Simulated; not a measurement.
# K on Al(111): change of the work function, part 3 of 5

Wanted: Δφ(θ) for K/Al(111), starting from the fcc site.

Plane-wave DFT, RPBE, built-in PAW.

So far, work function, upper face (eV): step 2 (the clean slab) 3.97; step 3 (65 atoms, coverage 0.0625 ML, cell 4x4) 2.38.

## (4) The covered slab, k-mesh 4×4×1, coverage 0.111 ML

System of this step: KAl36 (K/Al(111)). The cell holds 37 atoms: 36 Al and 1 K. Cell: a = 8.591 Å, b = 8.591 Å, c = 27.991 Å, α = 90.0°, β = 90.0°, γ = 60.0°. Vacuum lies along c.

Another coverage, to see how the dipoles act on each other as their distance changes.

The input, input.yaml:

```yaml
crystal:
  lattice:
    - [8.5913473915, 0.0, 0.0]
    - [4.2956736957, 7.4403250937, 0.0]
    - [0.0, 0.0, 27.9906649079]
  atoms:
    - { symbol: Al, position: [0.0, 0.0, 0.3215357702] }
    - { symbol: Al, position: [0.1111111111, 0.1111111111, 0.4050732138] }
    - { symbol: Al, position: [0.2222222222, 0.2222222222, 0.4878329667] }
    - { symbol: Al, position: [0.0, 0.0, 0.5722434877] }
    - { symbol: Al, position: [0.0, 0.3333333333, 0.3215357702] }
    - { symbol: Al, position: [0.1111111111, 0.4444444444, 0.4050732138] }
    - { symbol: Al, position: [0.2222222222, 0.5555555556, 0.4878329667] }
    - { symbol: Al, position: [0.0, 0.3333333333, 0.5722434877] }
    - { symbol: Al, position: [0.0, 0.6666666667, 0.3215357702] }
    - { symbol: Al, position: [0.1111111111, 0.7777777778, 0.4050732138] }
    - { symbol: Al, position: [0.2222222222, 0.8888888889, 0.4878329667] }
    - { symbol: Al, position: [0.0, 0.6666666667, 0.5722434877] }
    - { symbol: Al, position: [0.3333333333, 0.0, 0.3215357702] }
    - { symbol: Al, position: [0.4444444444, 0.1111111111, 0.4050732138] }
    - { symbol: Al, position: [0.5555555556, 0.2222222222, 0.4878329667] }
    - { symbol: Al, position: [0.3333333333, 0.0, 0.5722434877] }
    - { symbol: Al, position: [0.3333333333, 0.3333333333, 0.3215357702] }
    - { symbol: Al, position: [0.4444444444, 0.4444444444, 0.4050732138] }
    - { symbol: Al, position: [0.5555555556, 0.5555555556, 0.4878329667] }
    - { symbol: Al, position: [0.3333333333, 0.3333333333, 0.5722434877] }
    - { symbol: Al, position: [0.3333333333, 0.6666666667, 0.3215357702] }
    - { symbol: Al, position: [0.4444444444, 0.7777777778, 0.4050732138] }
    - { symbol: Al, position: [0.5555555556, 0.8888888889, 0.4878329667] }
    - { symbol: Al, position: [0.3333333333, 0.6666666667, 0.5722434877] }
    - { symbol: Al, position: [0.6666666667, 0.0, 0.3215357702] }
    - { symbol: Al, position: [0.7777777778, 0.1111111111, 0.4050732138] }
    - { symbol: Al, position: [0.8888888889, 0.2222222222, 0.4878329667] }
    - { symbol: Al, position: [0.6666666667, 0.0, 0.5722434877] }
    - { symbol: Al, position: [0.6666666667, 0.3333333333, 0.3215357702] }
    - { symbol: Al, position: [0.7777777778, 0.4444444444, 0.4050732138] }
    - { symbol: Al, position: [0.8888888889, 0.5555555556, 0.4878329667] }
    - { symbol: Al, position: [0.6666666667, 0.3333333333, 0.5722434877] }
    - { symbol: Al, position: [0.6666666667, 0.6666666667, 0.3215357702] }
    - { symbol: Al, position: [0.7777777778, 0.7777777778, 0.4050732138] }
    - { symbol: Al, position: [0.8888888889, 0.8888888889, 0.4878329667] }
    - { symbol: Al, position: [0.6666666667, 0.6666666667, 0.5722434877] }
    - { symbol: K, position: [0.1111111111, 0.1111111111, 0.6784642298] }
kpoints:
  mp_grid: { grid: [4, 4, 1] }
hamiltonian:
  xc: rpbe
scf:
  occupations: { method: fermi_dirac, width: 0.1 }
  convergence: { dr2_threshold: 1.0e-08 }
efield:
  axis: 3
  dipole_correction: true
  ramp_position: 0.97
  ramp_width: 0.06
relax:
  f_tol: 0.02
  max_steps: 60
  constraints:
    - { sites: [0, 1, 4, 5, 8, 9, 12, 13, 16, 17, 20, 21, 24, 25, 28, 29, 32, 33] }
output:
  bader: true
  write_potential: true
  write_density: true
  volumetric_format: npy
```

Run with:

```
$ dft run input.yaml --threads 4 --pin off --max-ram 6144MiB --backend cpu --events-out ev --progress --plain --runs-dir out
```

Numbers of over 12 decimals in the logs are rounded to 6 here.

Log:

```text
[...]
Crystal: 37 atoms, lattice volume = 1789.231 Å³
Basis set: ecut = 420 eV, 34947 PW (Γ), exchange–correlation on 120×120×384 points (8 copies of the dense FFT grid, shifted against one another)
Bands: 96, of which v1, the nominal top of the filled ones, is band 59 counted from 1 (58 counted from 0)
Symmetry: 6 space group operations
[...]
k-points: 4 of 16 (time reversal used)
[...]
SCF iter   1: F=—  HF=-20992.651058 eV  |F-HF|=—  |Δ(HF+E_count)|=         —  Δρ=1.55e-3  dr2=2.55e-1  ethr=1.77e-3  p=0.832 e·Å  D=8.41e-2 V/Å  ΔV_dip=-2.35 eV  dr2_dipole=7.95e-2  V_vac-E_F(+/−)=1.51/3.86 eV  ⟨swp⟩=17.8  Hψ=3508  notcnv=0  defer=6
[...]
SCF iter   9: F=-20992.620346 eV  HF=-20992.620346 eV  |F-HF|=4.55e-10  |Δ(HF+E_count)|=   2.38e-8  Δρ=1.44e-7  dr2=6.88e-10  ethr=8.55e-12  p=0.810 e·Å  D=8.19e-2 V/Å  ΔV_dip=-2.29 eV  dr2_dipole=4.11e-12  V_vac-E_F(+/−)=1.71/4.01 eV  ⟨swp⟩=10.0  Hψ=2503  notcnv=0
SCF 1 converged in 9 iterations: F = -20992.620346 eV  dr2 = 6.88e-10
[...]
relax step   1: F+E_penalty+E_count = -20992.62034588 eV  Δ(F+E_penalty+E_count) = +0.000e0 eV  max|allowed force component| = 1.984e-1 eV/Å  Δτ_max = 0.0000 Å  (9 SCF iters, accepted)
[...]
SCF iter   7: F=-20992.635980 eV  HF=-20992.635980 eV  |F-HF|=1.47e-8  |Δ(HF+E_count)|=   5.87e-8  Δρ=3.74e-7  dr2=6.11e-9  ethr=8.55e-12  p=0.813 e·Å  D=8.22e-2 V/Å  ΔV_dip=-2.30 eV  dr2_dipole=1.02e-9  V_vac-E_F(+/−)=1.71/4.01 eV  ⟨swp⟩=9.0  Hψ=2853  notcnv=0
SCF 2 converged in 7 iterations: F = -20992.635980 eV  dr2 = 6.11e-9
relax step   2: F+E_penalty+E_count = -20992.63597989 eV  Δ(F+E_penalty+E_count) = -1.563e-2 eV  max|allowed force component| = 1.216e-1 eV/Å  Δτ_max = 0.0439 Å  (7 SCF iters, accepted)
SCF iter   1: F=—  HF=-20992.640554 eV  |F-HF|=—  |Δ(HF+E_count)|=         —  Δρ=1.76e-4  dr2=3.55e-3  ethr=3.74e-5  p=0.813 e·Å  D=8.22e-2 V/Å  ΔV_dip=-2.30 eV  dr2_dipole=1.36e-3  V_vac-E_F(+/−)=1.71/4.01 eV  ⟨swp⟩=2.5  Hψ=848  notcnv=0  defer=6
[...]
SCF iter   7: F=-20992.639841 eV  HF=-20992.639841 eV  |F-HF|=2.73e-10  |Δ(HF+E_count)|=   1.63e-8  Δρ=1.43e-7  dr2=1.80e-9  ethr=8.55e-12  p=0.821 e·Å  D=8.30e-2 V/Å  ΔV_dip=-2.32 eV  dr2_dipole=4.50e-10  V_vac-E_F(+/−)=1.69/4.01 eV  ⟨swp⟩=9.2  Hψ=2440  notcnv=0
SCF 3 converged in 7 iterations: F = -20992.639841 eV  dr2 = 1.80e-9
relax step   3: F+E_penalty+E_count = -20992.63984068 eV  Δ(F+E_penalty+E_count) = -3.861e-3 eV  max|allowed force component| = 3.115e-2 eV/Å  Δτ_max = 0.0368 Å  (7 SCF iters, accepted)
SCF iter   1: F=—  HF=-20992.640585 eV  |F-HF|=—  |Δ(HF+E_count)|=         —  Δρ=8.79e-5  dr2=8.85e-4  ethr=8.37e-6  p=0.821 e·Å  D=8.30e-2 V/Å  ΔV_dip=-2.32 eV  dr2_dipole=3.08e-4  V_vac-E_F(+/−)=1.69/4.01 eV  ⟨swp⟩=2.2  Hψ=854  notcnv=0  defer=7
[...]
SCF iter   6: F=-20992.640123 eV  HF=-20992.640123 eV  |F-HF|=4.05e-9  |Δ(HF+E_count)|=   5.59e-8  Δρ=3.30e-7  dr2=3.81e-9  ethr=8.55e-12  p=0.825 e·Å  D=8.34e-2 V/Å  ΔV_dip=-2.34 eV  dr2_dipole=2.58e-10  V_vac-E_F(+/−)=1.67/4.01 eV  ⟨swp⟩=10.8  Hψ=2628  notcnv=0
SCF 4 converged in 6 iterations: F = -20992.640123 eV  dr2 = 3.81e-9
relax step   4: F+E_penalty+E_count = -20992.64012304 eV  Δ(F+E_penalty+E_count) = -2.824e-4 eV  max|allowed force component| = 4.604e-3 eV/Å  Δτ_max = 0.0212 Å  (6 SCF iters, accepted)
[...]
WARN: The output density's exchange-correlation potential varies sharply where the density is thin. Do not read a vacuum level from v_tot or v_xc, or from such a field of the output density. On a cell that repeats whose density bears no net charge and no dipole along the vacuum's axis use v_es (v_loc + v_h of the components); under efield.dipole_correction with no amplitude use v_es + v_field, which holds any externa [...]
SCF converged after 6 iterations
Free energy (F): -20992.640123 eV
[...]
Internal energy: -20992.103557 eV  (E = F + TS)
E sigma→0 (E₀):  -20992.371840 eV
Entropy (-TS):   -0.536566 eV (-14.502 meV/atom)
Fermi energy:    0.975514 eV
Dipole field:    D = 0.083416 V/Å  (p = 0.824811 e·Å, saw-weighted, corrected)
Work function:   Φ+ = 1.6733 eV   Φ− = 4.0082 eV
[...]
--- Forces (eV/Å), atoms counted from 1 ---
  atom   1  Al     0.01177266     0.00679695    -0.09703520
  atom   2  Al     0.00000000     0.00000000     0.06658093
  atom   3  Al     0.00058649     0.00033861    -0.00014272
  atom   4  Al    -0.00257839    -0.00148863     0.00128619
  atom   5  Al     0.00000000    -0.01359390    -0.09703520
  atom   6  Al     0.00514756    -0.00656808     0.08580392
  atom   7  Al     0.00024454    -0.00014119    -0.00077116
  atom   8  Al    -0.00000000     0.00297726     0.00128619
  atom   9  Al     0.00137182    -0.00079202    -0.07433897
  atom  10  Al     0.00826191    -0.00117388     0.08580392
  atom  11  Al     0.00000000    -0.00067722    -0.00014272
  atom  12  Al     0.00053708    -0.00031009     0.00198190
  atom  13  Al    -0.01177266     0.00679695    -0.09703520
  atom  14  Al    -0.00311435     0.00774196     0.08580392
  atom  15  Al    -0.00000000     0.00028237    -0.00077116
  atom  16  Al     0.00257839    -0.00148863     0.00128619
  atom  17  Al    -0.01002972    -0.00579066    -0.07989919
  atom  18  Al     0.00000000     0.00000000     0.10050831
  atom  19  Al    -0.00024454    -0.00014119    -0.00077116
  atom  20  Al    -0.00171583    -0.00099064     0.00261587
  atom  21  Al    -0.00000000     0.01158133    -0.07989919
  atom  22  Al    -0.00826191    -0.00117388     0.08580392
  atom  23  Al     0.00044927    -0.00025938    -0.00176005
  atom  24  Al    -0.00000000     0.00198127     0.00261587
  atom  25  Al    -0.00000000     0.00158404    -0.07433897
  atom  26  Al     0.00311435     0.00774196     0.08580392
  atom  27  Al    -0.00058649     0.00033861    -0.00014272
  atom  28  Al    -0.00000000     0.00062017     0.00198190
  atom  29  Al     0.01002972    -0.00579066    -0.07989919
  atom  30  Al    -0.00514756    -0.00656808     0.08580392
  atom  31  Al    -0.00000000     0.00051877    -0.00176005
  atom  32  Al     0.00171583    -0.00099064     0.00261587
  atom  33  Al    -0.00137182    -0.00079202    -0.07433897
  atom  34  Al     0.00000000     0.00000000     0.06687902
  atom  35  Al    -0.00044927    -0.00025938    -0.00176005
  atom  36  Al    -0.00053708    -0.00031009     0.00198190
  atom  37  K      0.00000000    -0.00000000    -0.00460433
  max |Σ_I F_I| component: 2.57e-6 eV/Å
--- Band table (eV) ---
  k-point 0: bands = [... 55 lower, 0.3634, 0.6341, 0.6341, 0.6364, 0.6542, 0.6542, 0.6583, 1.3723, ... 33 higher]
  k-point 1: bands = [... 55 lower, 0.6844, 0.6897, 0.7760, 0.7818, 0.8284, 0.8983, 0.9093, 1.4602, ... 33 higher]
  k-point 2: bands = [... 55 lower, 0.8466, 0.9385, 1.0471, 1.2359, 1.2573, 1.2598, 1.2608, 1.8162, ... 33 higher]
  k-point 3: bands = [... 55 lower, 0.7247, 1.1038, 1.1111, 1.2329, 1.2793, 1.3210, 1.3486, 1.3870, ... 33 higher]
--- Relaxed structure (4 steps of the walk, 4 accepted, 0 SCFs on fresh bases) ---
  F+E_penalty+E_count = -20992.64012304 eV   max|allowed force component| = 4.604e-3 eV/Å
  atoms:
    - { symbol: Al, position: [1.1111113280699718e-11, 1.1111113280699722e-11, 0.321536] }
    - { symbol: Al, position: [0.111111, 0.111111, 0.405073] }
    - { symbol: Al, position: [0.222518, 0.222518, 0.488054] }
    - { symbol: Al, position: [-0.000990143, -0.000990143, 0.571414] }
    - { symbol: Al, position: [1.1111084274872951e-11, 0.333333, 0.321536] }
    - { symbol: Al, position: [0.111111, 0.444444, 0.405073] }
    - { symbol: Al, position: [0.222474, 0.555430, 0.488565] }
    - { symbol: Al, position: [-0.000990143, 0.335314, 0.571414] }
    - { symbol: Al, position: [-2.2222224060897133e-11, 0.666667, 0.321536] }
    - { symbol: Al, position: [0.111111, 0.777778, 0.405073] }
    - { symbol: Al, position: [0.222518, 0.888298, 0.488054] }
    - { symbol: Al, position: [-3.0002809909113193e-5, 0.666682, 0.573165] }
    - { symbol: Al, position: [0.333333, 1.1111113280699722e-11, 0.321536] }
    - { symbol: Al, position: [0.444444, 0.111111, 0.405073] }
    - { symbol: Al, position: [0.555430, 0.222474, 0.488565] }
    - { symbol: Al, position: [0.335314, -0.000990143, 0.571414] }
    - { symbol: Al, position: [0.333333, 0.333333, 0.321536] }
    - { symbol: Al, position: [0.444444, 0.444444, 0.405073] }
    - { symbol: Al, position: [0.555430, 0.555430, 0.488565] }
    - { symbol: Al, position: [0.333149, 0.333149, 0.573932] }
    - { symbol: Al, position: [0.333333, 0.666667, 0.321536] }
    - { symbol: Al, position: [0.444444, 0.777778, 0.405073] }
    - { symbol: Al, position: [0.556072, 0.888631, 0.488090] }
    - { symbol: Al, position: [0.333149, 0.667034, 0.573932] }
    - { symbol: Al, position: [0.666667, -2.2222204306928902e-11, 0.321536] }
    - { symbol: Al, position: [0.777778, 0.111111, 0.405073] }
    - { symbol: Al, position: [0.888298, 0.222518, 0.488054] }
    - { symbol: Al, position: [0.666682, -3.000280990917559e-5, 0.573165] }
    - { symbol: Al, position: [0.666667, 0.333333, 0.321536] }
    - { symbol: Al, position: [0.777778, 0.444444, 0.405073] }
    - { symbol: Al, position: [0.888631, 0.556072, 0.488090] }
    - { symbol: Al, position: [0.667034, 0.333149, 0.573932] }
    - { symbol: Al, position: [0.666667, 0.666667, 0.321536] }
    - { symbol: Al, position: [0.777778, 0.777778, 0.405073] }
    - { symbol: Al, position: [0.888631, 0.888631, 0.488090] }
    - { symbol: Al, position: [0.666682, 0.666682, 0.573165] }
    - { symbol: K, position: [0.111111, 0.111111, 0.680916] }
--- Bader charges: 37 sites ---
  site symbol  charge [e]  shift [e]
     0     Al      0.0168     0.0000
     1     Al     -0.0176     0.0000
     2     Al     -0.0124     0.0000
     3     Al     -0.1252     0.0000
     4     Al      0.0168     0.0000
     5     Al     -0.0198     0.0000
     6     Al     -0.0229     0.0000
     7     Al     -0.1252     0.0000
     8     Al      0.0226     0.0000
     9     Al     -0.0198     0.0000
    10     Al     -0.0124     0.0000
    11     Al     -0.0228     0.0000
    12     Al      0.0168     0.0000
    13     Al     -0.0198     0.0000
    14     Al     -0.0229     0.0000
    15     Al     -0.1252     0.0000
    16     Al      0.0205     0.0000
    17     Al     -0.0212     0.0000
    18     Al     -0.0229     0.0000
    19     Al     -0.0340     0.0000
    20     Al      0.0205     0.0000
    21     Al     -0.0198     0.0000
    22     Al     -0.0206     0.0000
    23     Al     -0.0340     0.0000
    24     Al      0.0226     0.0000
    25     Al     -0.0198     0.0000
    26     Al     -0.0124     0.0000
    27     Al     -0.0228     0.0000
    28     Al      0.0205     0.0000
    29     Al     -0.0198     0.0000
    30     Al     -0.0206     0.0000
    31     Al     -0.0340     0.0000
    32     Al      0.0226     0.0000
    33     Al     -0.0240     0.0000
    34     Al     -0.0206     0.0000
    35     Al     -0.0228     0.0000
    36      K      0.7154     0.0000
  estimated error of the sums over rays = 3.0e-4 e
```

Elapsed: 2.6 min, on 4 threads of Arm Neoverse V1, shared host; peak memory 3.2 GiB.

Relaxation path:

```tsv
step	energy less that of the first step (eV)	largest force component (eV/Å)
1	0.0000	0.1984
2	-0.0156	0.1216
3	-0.0195	0.0311
4	-0.0198	0.0046
```

Forces are held to the 6 operations that the run works with; a distortion that breaks them can't arise in this run.

The atoms that moved most (Å):

```tsv
atom	dx	dy	dz	length
K37	0.000	0.000	0.069	0.069
Al24	0.000	0.003	0.047	0.047
Al32	0.002	-0.001	0.047	0.047
Al20	-0.002	-0.001	0.047	0.047
Al8	0.000	0.015	-0.023	0.027
Al4	-0.013	-0.007	-0.023	0.027
Al16	0.013	-0.007	-0.023	0.027
Al36	0.000	0.000	0.026	0.026
```

Final coordinates:

```xyz
37
Lattice="8.5913 0.0000 0.0000 4.2957 7.4403 0.0000 0.0000 0.0000 27.9907" Properties=species:S:1:pos:R:3
Al    0.0000    0.0000    9.0000
Al    1.4319    0.8267   11.3383
Al    2.8676    1.6556   13.6610
Al   -0.0128   -0.0074   15.9943
Al    1.4319    2.4801    9.0000
Al    2.8638    3.3068   11.3383
Al    4.2973    4.1326   13.6753
Al    1.4319    2.4948   15.9943
Al    2.8638    4.9602    9.0000
Al    4.2957    5.7869   11.3383
Al    5.7276    6.6092   13.6610
Al    2.8636    4.9603   16.0433
Al    2.8638    0.0000    9.0000
Al    4.2957    0.8267   11.3383
Al    5.7276    1.6553   13.6753
Al    2.8765   -0.0074   15.9943
Al    4.2957    2.4801    9.0000
Al    5.7276    3.3068   11.3383
Al    7.1578    4.1326   13.6753
Al    4.2933    2.4787   16.0647
Al    5.7276    4.9602    9.0000
Al    7.1595    5.7869   11.3383
Al    8.5947    6.6117   13.6620
Al    5.7276    4.9630   16.0647
Al    5.7276    0.0000    9.0000
Al    7.1595    0.8267   11.3383
Al    8.5875    1.6556   13.6610
Al    5.7276   -0.0002   16.0433
Al    7.1595    2.4801    9.0000
Al    8.5913    3.3068   11.3383
Al   10.0232    4.1374   13.6620
Al    7.1618    2.4787   16.0647
Al    8.5913    4.9602    9.0000
Al   10.0232    5.7869   11.3383
Al   11.4518    6.6117   13.6620
Al    8.5915    4.9603   16.0433
K     1.4319    0.8267   19.0593
```

Numbers from this step:

```yaml
energy_at_zero_smearing: -20992.3718 eV
work_function_upper_face: 1.673 eV
work_function_lower_face: 4.008 eV
dipole_along_the_normal: 0.8248 e·Å
step_between_the_vacuum_levels: -2.335 eV
```

The relaxation took 4 steps and lowered the energy by 0.020 eV; the largest force on the free atoms ends at 0.0046 eV/Å.

The covered face has 1.67 eV, -2.29 eV against the clean one; the bare back face has moved by +0.04 eV, a measure of how thin the slab is.

## (5) Adsorbate added, k-mesh 6×6×1, coverage 0.25 ML

System of this step: KAl16 (K/Al(111)). The cell holds 17 atoms: 16 Al and 1 K. Its edges and angles: a = 5.728 Å, b = 5.728 Å, c = 27.991 Å, α = 90.0°, β = 90.0°, γ = 60.0°. Vacuum lies along c.

Another coverage, to see how the dipoles act on each other as their distance changes.

The input, input.yaml:

```yaml
crystal:
  lattice:
    - [5.7275649276, 0.0, 0.0]
    - [2.8637824638, 4.9602167292, 0.0]
    - [0.0, 0.0, 27.9906649079]
  atoms:
    - { symbol: Al, position: [0.0, 0.0, 0.3215357702] }
    - { symbol: Al, position: [0.1666666667, 0.1666666667, 0.4050732138] }
    - { symbol: Al, position: [0.3333333333, 0.3333333333, 0.4878329667] }
    - { symbol: Al, position: [0.0, 0.0, 0.5722434877] }
    - { symbol: Al, position: [0.0, 0.5, 0.3215357702] }
    - { symbol: Al, position: [0.1666666667, 0.6666666667, 0.4050732138] }
    - { symbol: Al, position: [0.3333333333, 0.8333333333, 0.4878329667] }
    - { symbol: Al, position: [0.0, 0.5, 0.5722434877] }
    - { symbol: Al, position: [0.5, 0.0, 0.3215357702] }
    - { symbol: Al, position: [0.6666666667, 0.1666666667, 0.4050732138] }
    - { symbol: Al, position: [0.8333333333, 0.3333333333, 0.4878329667] }
    - { symbol: Al, position: [0.5, 0.0, 0.5722434877] }
    - { symbol: Al, position: [0.5, 0.5, 0.3215357702] }
    - { symbol: Al, position: [0.6666666667, 0.6666666667, 0.4050732138] }
    - { symbol: Al, position: [0.8333333333, 0.8333333333, 0.4878329667] }
    - { symbol: Al, position: [0.5, 0.5, 0.5722434877] }
    - { symbol: K, position: [0.1666666667, 0.1666666667, 0.6784642298] }
kpoints:
  mp_grid: { grid: [6, 6, 1] }
hamiltonian:
  xc: rpbe
scf:
  occupations: { method: fermi_dirac, width: 0.1 }
  convergence: { dr2_threshold: 1.0e-08 }
efield:
  axis: 3
  dipole_correction: true
  ramp_position: 0.97
  ramp_width: 0.06
relax:
  f_tol: 0.02
  max_steps: 60
  constraints: [{ sites: [0, 1, 4, 5, 8, 9, 12, 13] }]
output:
  bader: true
  dos: { projected: true, e_range: [-8, 4] }
  write_potential: true
  write_density: true
  volumetric_format: npy
  elf: true
```

Log:

```text
[...]
Crystal: 17 atoms, lattice volume = 795.214 Å³
Basis set: ecut = 420 eV, 15657 PW (Γ), exchange–correlation on 80×80×384 points (8 copies of the dense FFT grid, shifted against one another)
Bands: 46, of which v1, the nominal top of the filled ones, is band 29 counted from 1 (28 counted from 0)
Symmetry: 6 space group operations
[...]
2     Al     -0.0225     0.0000
     3     Al     -0.1264     0.0000
     4     Al      0.0236     0.0000
     5     Al     -0.0225     0.0000
     6     Al     -0.0225     0.0000
     7     Al     -0.1264     0.0000
[...]
13     Al     -0.0225     0.0000
    14     Al     -0.0064     0.0000
    15     Al     -0.1183     0.0000
    16      K      0.5760     0.0000
  estimated error of the sums over rays = 2.9e-4 e
[key lines of the parts left out:]
SCF converged after 8 iterations
Free energy (F): -10186.939626 eV
Fermi energy:    1.159242 eV
Dipole field:    D = 0.069482 V/Å  (p = 0.305349 e·Å, saw-weighted, corrected)
Work function:   Φ+ = 2.0120 eV   Φ− = 3.9570 eV
```

Run time: 56 s. Hardware: 4 threads; peak memory 1.2 GiB.

Relaxation path:

```tsv
step	energy less that of the first step (eV)	largest force component (eV/Å)
1	0.0000	0.2900
2	-0.0223	0.1878
3	-0.0328	0.0513
4	-0.0340	0.0074
```

Forces are held to the 6 operations that the run works with; a distortion that breaks them can't arise in this run.

The atoms that moved most (Å):

```tsv
atom	dx	dy	dz	length
K17	0.000	0.000	0.143	0.143
Al16	0.000	0.000	0.087	0.087
Al4	-0.009	-0.005	-0.031	0.032
Al12	0.009	-0.005	-0.031	0.032
Al8	0.000	0.010	-0.031	0.032
Al15	0.000	0.000	-0.012	0.012
Al7	0.000	-0.009	0.005	0.010
Al11	-0.008	0.004	0.005	0.010
```

Running mean over 2.338 Å of the planar mean; the ramp of the sawtooth is left out. Electron's electrostatic potential energy less the Fermi level against z:

```tsv
z (Å)	electron's electrostatic potential energy less the Fermi level (eV)
4	3.96
5	3.95
6	3.86
7	2.86
8	-1.41
9	-4.44
10	-4.62
11	-4.64
12	-4.70
13	-4.70
14	-4.60
15	-4.53
16	-4.43
17	-1.86
18	0.391
19	-0.635
20	-0.411
21	1.23
22	1.77
23	1.94
24	1.99
```

The relaxation took 4 steps and lowered the energy by 0.034 eV; the largest force on the free atoms ends at 0.0074 eV/Å.

By hand: a sheet of dipoles makes a step −p/(ε₀A) in the electron's potential. With e/ε₀ = 180.95 V·Å, p = 0.3053 e·Å and A = 28.41 Å², that is −180.95 × (0.3053) / 28.41 = -1.945 eV, and the two vacuum levels of the run differ by -1.945 eV.

The covered face has 2.01 eV, -1.95 eV against the clean one; the bare back face has moved by -0.01 eV, a measure of how thin the slab is.

(Part 3 of 5 ends here.)

[Logs are printed without paths, hosts, clocks, repeated set-up lines and the standing remarks that a program may print on its own settings, such as how far it seeks lower states.]

[Hosts, paths, dates, database ids (printed as entryN), source tags and the programs' standing remarks are cut or masked in the printed files.]

[Maps of the electrostatic potential energy from the program leave out the sawtooth potential of an applied field or a dipole correction, so their vacuum need not be flat; planar profiles and work functions include it.]
